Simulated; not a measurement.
# Si/CeO2/CoSi2: a contact from a semiconductor to a metal, part 3 of 4

Wanted: barrier heights, local density of states and T(E) for Si/CeO2/CoSi2. The semiconductor is Si diamond(111), undoped, with its far face capped by hydrogen, and the metal is CoSi2 fluorite(111) turned by 180 degrees (type B), with CeO2 fluorite(111) between them (whole trilayers). After relaxation the nearest pair at the metal is Si–O at 1.70 Å, along the normal. The common net has a side of 3.868 Å, which strains the semiconductor by +0.0 %, the layer between by +0.2 % and the metal by +2.1 %, against typed lattice constants near PBE's. The first steps treat the bulk crystals alone.

PBE DFT, plane waves, PAW files (the session's first sound run).

So far. Step 4 (Relaxing the interfaces): The largest force component on a free atom ends at 0.015 eV/Å. At one or more of this run's solves the program warned of density in the dipole ramp over its bound, where dipole, forces and levels can be off.

## 5. T(E) from the semiconductor into the metal, atomic planes in the barrier 9, gap between the electrodes 11.99 Å

This step: PBE DFT, plane waves, PAW files; ballistic transmission by layer matching between semi-infinite leads.

System of this step: Si/CeO2/CoSi2. The cell holds 57 atoms: 38 Si, 6 O, 3 Ce, 9 Co and 1 H. Cell: a = 3.868 Å, b = 3.868 Å, c = 96.417 Å, α = 90.0°, β = 90.0°, γ = 120.0°. Regions: left electrode, 20 atoms (20 Si); barrier, 9 atoms (6 O and 3 Ce); right electrode, 27 atoms (18 Si and 9 Co). Vacuum lies along c.

The semiconductor is one lead and the metal the other. The lead's open channels mark its band edges against the Fermi level.

Contents of input.yaml:

```yaml
crystal:
  lattice:
    - [3.868, 0.0, 0.0]
    - [-1.934, 3.3497862618, 0.0]
    - [0.0, 0.0, 96.4165976824]
  atoms:
    - { symbol: Si, position: [0.66666667, 0.33333333, 0.1607607027] }
    - { symbol: Si, position: [0.0, 0.0, 0.1689492151] }
    - { symbol: Si, position: [0.0, 0.0, 0.1935147522] }
    - { symbol: Si, position: [0.33333333, 0.66666667, 0.2017032646] }
    - { symbol: Si, position: [0.33333333, 0.66666667, 0.2262688017] }
    - { symbol: Si, position: [0.66666667, 0.33333333, 0.2344573141] }
    - { symbol: Si, position: [0.66666667, 0.33333333, 0.2590228512] }
    - { symbol: Si, position: [0.0, 0.0, 0.2672113635] }
    - { symbol: Si, position: [0.0, 0.0, 0.2917769006] }
    - { symbol: Si, position: [0.33333333, 0.66666667, 0.299965413] }
    - { symbol: Si, position: [0.33333333, 0.66666667, 0.3245309501] }
    - { symbol: Si, position: [0.66666667, 0.33333333, 0.3327194625] }
    - { symbol: Si, position: [0.66666667, 0.33333333, 0.3572849996] }
    - { symbol: Si, position: [0.0, 0.0, 0.365473512] }
    - { symbol: Si, position: [0.0, 0.0, 0.3900390491] }
    - { symbol: Si, position: [0.33333333, 0.66666667, 0.3982275614] }
    - { symbol: Si, position: [0.33333333, 0.66666667, 0.4227930985] }
    - { symbol: Si, position: [0.66666667, 0.33333333, 0.4309816109] }
    - { symbol: Si, position: [0.66666667, 0.33333333, 0.4555168575] }
    - { symbol: Si, position: [0.0, 0.0, 0.4637777997] }
    - { symbol: O, position: [0.0, 0.0, 0.4812514277] }
    - { symbol: Ce, position: [0.33333333, 0.66666667, 0.4947258443] }
    - { symbol: O, position: [0.66666667, 0.33333333, 0.5007268287] }
    - { symbol: O, position: [0.33333333, 0.66666667, 0.5179858992] }
    - { symbol: Ce, position: [0.66666667, 0.33333333, 0.5272090279] }
    - { symbol: O, position: [0.0, 0.0, 0.5356546021] }
    - { symbol: O, position: [0.66666667, 0.33333333, 0.552445794] }
    - { symbol: Ce, position: [0.0, 0.0, 0.559544394] }
    - { symbol: O, position: [0.33333333, 0.66666667, 0.5704817747] }
    - { symbol: Si, position: [0.33333333, 0.66666667, 0.5881341237] }
    - { symbol: Co, position: [0.0, 0.0, 0.5956631184] }
    - { symbol: Si, position: [0.66666667, 0.33333333, 0.6015237398] }
    - { symbol: Si, position: [0.0, 0.0, 0.6179625433] }
    - { symbol: Co, position: [0.66666667, 0.33333333, 0.6255727068] }
    - { symbol: Si, position: [0.33333333, 0.66666667, 0.6331828704] }
    - { symbol: Si, position: [0.66666667, 0.33333333, 0.6496216739] }
    - { symbol: Co, position: [0.33333333, 0.66666667, 0.6572318374] }
    - { symbol: Si, position: [0.0, 0.0, 0.664842001] }
    - { symbol: Si, position: [0.33333333, 0.66666667, 0.6812808045] }
    - { symbol: Co, position: [0.0, 0.0, 0.6888909681] }
    - { symbol: Si, position: [0.66666667, 0.33333333, 0.6965011316] }
    - { symbol: Si, position: [0.0, 0.0, 0.7129399351] }
    - { symbol: Co, position: [0.66666667, 0.33333333, 0.7205500987] }
    - { symbol: Si, position: [0.33333333, 0.66666667, 0.7281602622] }
    - { symbol: Si, position: [0.66666667, 0.33333333, 0.7445990657] }
    - { symbol: Co, position: [0.33333333, 0.66666667, 0.7522092293] }
    - { symbol: Si, position: [0.0, 0.0, 0.7598193928] }
    - { symbol: Si, position: [0.33333333, 0.66666667, 0.7762581963] }
    - { symbol: Co, position: [0.0, 0.0, 0.7838683599] }
    - { symbol: Si, position: [0.66666667, 0.33333333, 0.7914785234] }
    - { symbol: Si, position: [0.0, 0.0, 0.8079173269] }
    - { symbol: Co, position: [0.66666667, 0.33333333, 0.8155274905] }
    - { symbol: Si, position: [0.33333333, 0.66666667, 0.823137654] }
    - { symbol: Si, position: [0.66666667, 0.33333333, 0.8395764575] }
    - { symbol: Co, position: [0.33333333, 0.66666667, 0.8471866211] }
    - { symbol: Si, position: [0.0, 0.0, 0.8547967846] }
    - { symbol: H, position: [0.66666667, 0.33333333, 0.1452032154] }
kpoints:
  mp_grid: { grid: [8, 8, 1] }
scf:
  occupations: { method: fermi_dirac, width: 0.1 }
  max_iter: 150
hamiltonian:
  xc: pbe
efield:
  axis: 3
  dipole_correction: true
output:
  transmission:
    kmesh: [12, 12]
    e_range: [-2.5, 2.5]
    de: 0.05
    leads: [[8, 10], [42, 45]]
  dos: { projected: true, e_range: [-6, 5], de: 0.05 }
  write_potential: true
  write_density: true
  volumetric_format: npy
```

Started as:

```sh
$ dft run input.yaml --threads 8 --pin off --max-ram 24576MiB --backend cpu --events-out ev --progress --plain --runs-dir out
```

Numbers of over 12 decimals in the logs are rounded to 6 here.

Log:

```text
Ce: projections on atomic orbitals take those of the free atom [Kr 4d10] 4f1 5s2 5p6 5d1 6s2, of charge +0.00 (hamiltonian.pseudopotentials.projection_atoms); the dataset's partial waves leave at most 1.4e-5 of an orbital's norm unspanned inside its sphere
[...]
Crystal: 57 atoms, lattice volume = 1249.267 Å³
Basis set: ecut = 420 eV, 24635 PW (Γ)
Bands: 246, of which v1, the nominal top of the filled ones, is band 189 counted from 1 (188 counted from 0)
Symmetry: 6 space group operations
[...]
k-points: 10 of 64 (time reversal used)
[...]
SCF iter   1: F=—  HF=-93471.310565 eV  |F-HF|=—  |Δ(HF+E_count)|=         —  Δρ=2.92e-2  dr2=2.60e2  ethr=1.77e-3  p=-0.083 e·Å  D=-1.21e-2 V/Å  ΔV_dip=1.16 eV  dr2_dipole=7.37e1  V_vac-E_F(+/−)=4.79/3.63 eV  ⟨swp⟩=10.0  Hψ=13445  notcnv=0  defer=16
[...]
SCF iter  16: F=-93470.946361 eV  HF=-93470.946361 eV  |F-HF|=4.39e-8  |Δ(HF+E_count)|=   1.30e-9  Δρ=5.93e-7  dr2=1.82e-8  ethr=2.65e-11  p=-0.052 e·Å  D=-7.49e-3 V/Å  ΔV_dip=0.72 eV  dr2_dipole=1.78e-9  V_vac-E_F(+/−)=4.96/4.24 eV  ⟨swp⟩=20.0  Hψ=6974  notcnv=0
SCF 1 converged in 16 iterations: F = -93470.946361 eV  dr2 = 1.82e-8
[...]
transmission: 132 of 1254 steps passed
transmission: 256 of 1254 steps passed
[...]
transmission: 1254 of 1254 steps passed
WARN: The output density's exchange-correlation potential varies sharply where the density is thin. Do not read a vacuum level from v_tot or v_xc, or from such a field of the output density. On a cell that repeats whose density bears no net charge and no dipole along the vacuum's axis use v_es (v_loc + v_h of the components); under efield.dipole_correction with no amplitude use v_es + v_field, which holds any externa [...]
SCF converged after 16 iterations
Free energy (F): -93470.946361 eV
[...]
Internal energy: -93470.062496 eV  (E = F + TS)
E sigma→0 (E₀):  -93470.504428 eV
Entropy (-TS):   -0.883865 eV (-15.506 meV/atom)
Fermi energy:    5.690904 eV
Dipole field:    D = -0.007471 V/Å  (p = -0.051581 e·Å, saw-weighted, corrected)
Work function:   Φ+ = 4.9586 eV   Φ− = 4.2383 eV
[...]
--- Band table (eV; the first three rows and the last of 10) ---
  k-point 0: bands = [... 185 lower, 6.1459, 6.1459, 6.1543, 6.1600, 6.1894, 6.2092, 6.2244, 6.2244, ... 53 higher]
  k-point 1: bands = [... 185 lower, 6.0559, 6.0786, 6.1083, 6.1182, 6.1320, 6.1521, 6.1549, 6.1594, ... 53 higher]
  k-point 2: bands = [... 185 lower, 5.6080, 5.8285, 5.9118, 5.9138, 5.9396, 5.9970, 6.0086, 6.0269, ... 53 higher]
  k-point 9: bands = [... 185 lower, 5.0029, 5.1334, 5.2238, 5.2391, 5.2698, 5.3001, 5.6018, 5.7633, ... 53 higher]
--- Transmission ---
  basis      : 121 plane waves across, 66 finite elements along
  points     : 19, standing for a mesh of 12 x 12
  energies   : 101 from -2.500000 to 2.500000 eV about the Fermi level, 0.050000 eV apart; the leads are filled to 0.000000 eV, and channels, transmission and decay are at 0.000000 eV
  crystal 0  : Si2, at the sites [8, 10], period 3.1580 Å, over 31.58 Å; its Hamiltonian steps by up to 29.3 meV: too much for a lead, lay more layers or, if its atoms are ordered, name the step of that order
    offset         : up to 0.0000 Å between an atom of the period and one for which it stands
    channels       : 0.000000e0 a spin
    conductance    : none, the energies end too early or step too widely for 300 K: set another output.transmission.e_range or a lower de, or, where they end at an eighth of basis.ecutwfc, a higher one
    slowest decay  : 0.0962 /Å at (0.0000, 0.0000)
  crystal 1  : Si2Co1, at the sites [42, 45], period 3.0525 Å, over 25.44 Å; its Hamiltonian steps by up to 9.3 meV
[...]
channels       : 1.270833e0 a spin
[...]
slowest decay  : 0.0682 /Å at (0.4167, 0.0833)
  junction   : crystal 0 to crystal 1, 30.50 to 67.95 Å
    transmission   : 0.000000e0 a spin
[...]
```

It took 4.2 min on 8 threads of Arm Neoverse V2, shared host; peak memory 11 GiB; 31 min of CPU time.

This run has no spin polarisation, although Ce and Co can carry a moment.

Numbers from this step:

* free energy: -93470.9464 eV
* Fermi energy: 5.691 eV
* level to which the leads are filled: 0 eV from the Fermi level
* transmission at the Fermi level (a spin, zone mean): 0
* channels of the lower lead: 0
* channels of the upper lead: 1.271
* potential step in the lower lead: 29.3 meV
* potential step in the upper lead: 9.3 meV
* work function, upper face: 4.959 eV
* work function, lower face: 4.238 eV
* dipole moment: -0.05158 e·Å
* dipole field: -0.007471 V/Å

One spin. The transmission, zone mean by energy, zero at the Fermi level:

```tsv
energy (eV)	transmission, zone mean
-2.50	5.7e-4
-2.35	2.1e-4
-2.25	9.1e-5
-2.10	9.8e-5
-1.95	7.3e-5
-1.80	3.2e-5
-1.70	2.1e-5
-1.55	1.1e-5
-1.40	5.0e-6
-1.30	3.6e-6
-1.15	2.2e-6
-1.00	1.7e-6
-0.90	1.3e-6
-0.75	7.9e-7
-0.60	3.8e-7
-0.45	1.4e-11
-0.35	0
-0.20	0
-0.05	0
0.00	0
0.05	0
0.20	0
0.35	0.00541
0.40	0.0336
0.45	0.0131
0.60	0.0565
0.75	0.0153
0.90	0.0358
1.00	1.8e-4
1.15	1.3e-5
1.30	1.5e-4
1.40	1.3e-4
1.55	1.1e-4
1.70	1.4e-4
1.80	1.3e-4
1.95	1.1e-4
2.10	1.9e-4
2.25	4.2e-4
2.35	9.5e-4
2.50	0.00526
```

One spin. Open channels, zone mean against energy, zero at the Fermi level:

```tsv
energy (eV)	lower lead	upper lead
-2.50	1.72	1.40
-2.35	1.55	1.19
-2.25	1.55	1.23
-2.10	1.51	1.59
-1.95	1.30	1.41
-1.80	1.34	2.10
-1.70	1.22	1.88
-1.55	0.938	1.98
-1.40	0.771	1.24
-1.30	0.604	1.36
-1.15	0.562	1.67
-1.00	0.312	1.63
-0.90	0.312	1.59
-0.75	0.146	1.88
-0.60	0.146	1.94
-0.45	0.0139	1.79
-0.35	0	1.79
-0.20	0	1.60
-0.05	0	1.35
0.00	0	1.27
0.05	0	1.27
0.20	0.0417	1.23
0.35	0.125	1.02
0.45	0.208	0.986
0.60	0.333	0.986
0.75	0.5	0.736
0.90	0.75	0.639
1.00	0.833	0.597
1.15	1.03	0.597
1.30	1.36	0.556
1.40	1.40	0.569
1.55	1.74	0.799
1.70	1.99	0.924
1.80	2.15	0.965
1.95	2.24	1.30
2.10	2.28	1.47
2.25	1.95	1.62
2.35	1.83	1.92
2.50	1.87	1.83
```

Projected DOS an atom over height of the atomic layer and energy from the Fermi level. Layers: H Si Si Si Si Si Si Si Si Si Si Si Si Si Si Si Si Si Si Si Si O Ce O O Ce O O Ce O Si Co Si Si Co Si Si Co Si Si Co Si Si Co Si Si Co Si Si Co Si Si Co Si Si Co Si; projections on atoms miss part of the total, and the computed bands can run out at the top of the range; a column is the mean of 4 neighbouring layers, the last of those left over.

Ten even steps from '0' (0.00 states/eV) to '9' (5.93 states/eV), each cell a mean:
```
000000000000000
011100000000000
000100000000001
000000110000000
000003550000000
000009880000000
000001010000001
000000001011111
000000001111110
000000011121130
000000022242240
011110011121121
011110000010011
011110100010011
011111300010010
000001211111110
001111211111110
100002100000000
000001200000000
000001110000000
000002110000000
000001010000000
```
Columns: height of the atomic layer (Å) from 16.1 to 82.4 (not evenly spaced); rows upwards: energy from the Fermi level (eV) from -6 to 2.45.

The semiconductor's channels close between -0.45 and +0.20 eV. In the worse lead the potential repeats within 29 meV, which the program flags as too much for a lead, so the lead is short or a field runs through it.

(Part 3 of 4 ends here.)

[Logs are printed without paths, hosts, clocks, repeated set-up lines and the standing remarks that a program may print on its own settings, such as how far it seeks lower states.]

[Hosts, paths, dates, database ids (printed as entryN), source tags and the programs' standing remarks are cut or masked in the printed files.]
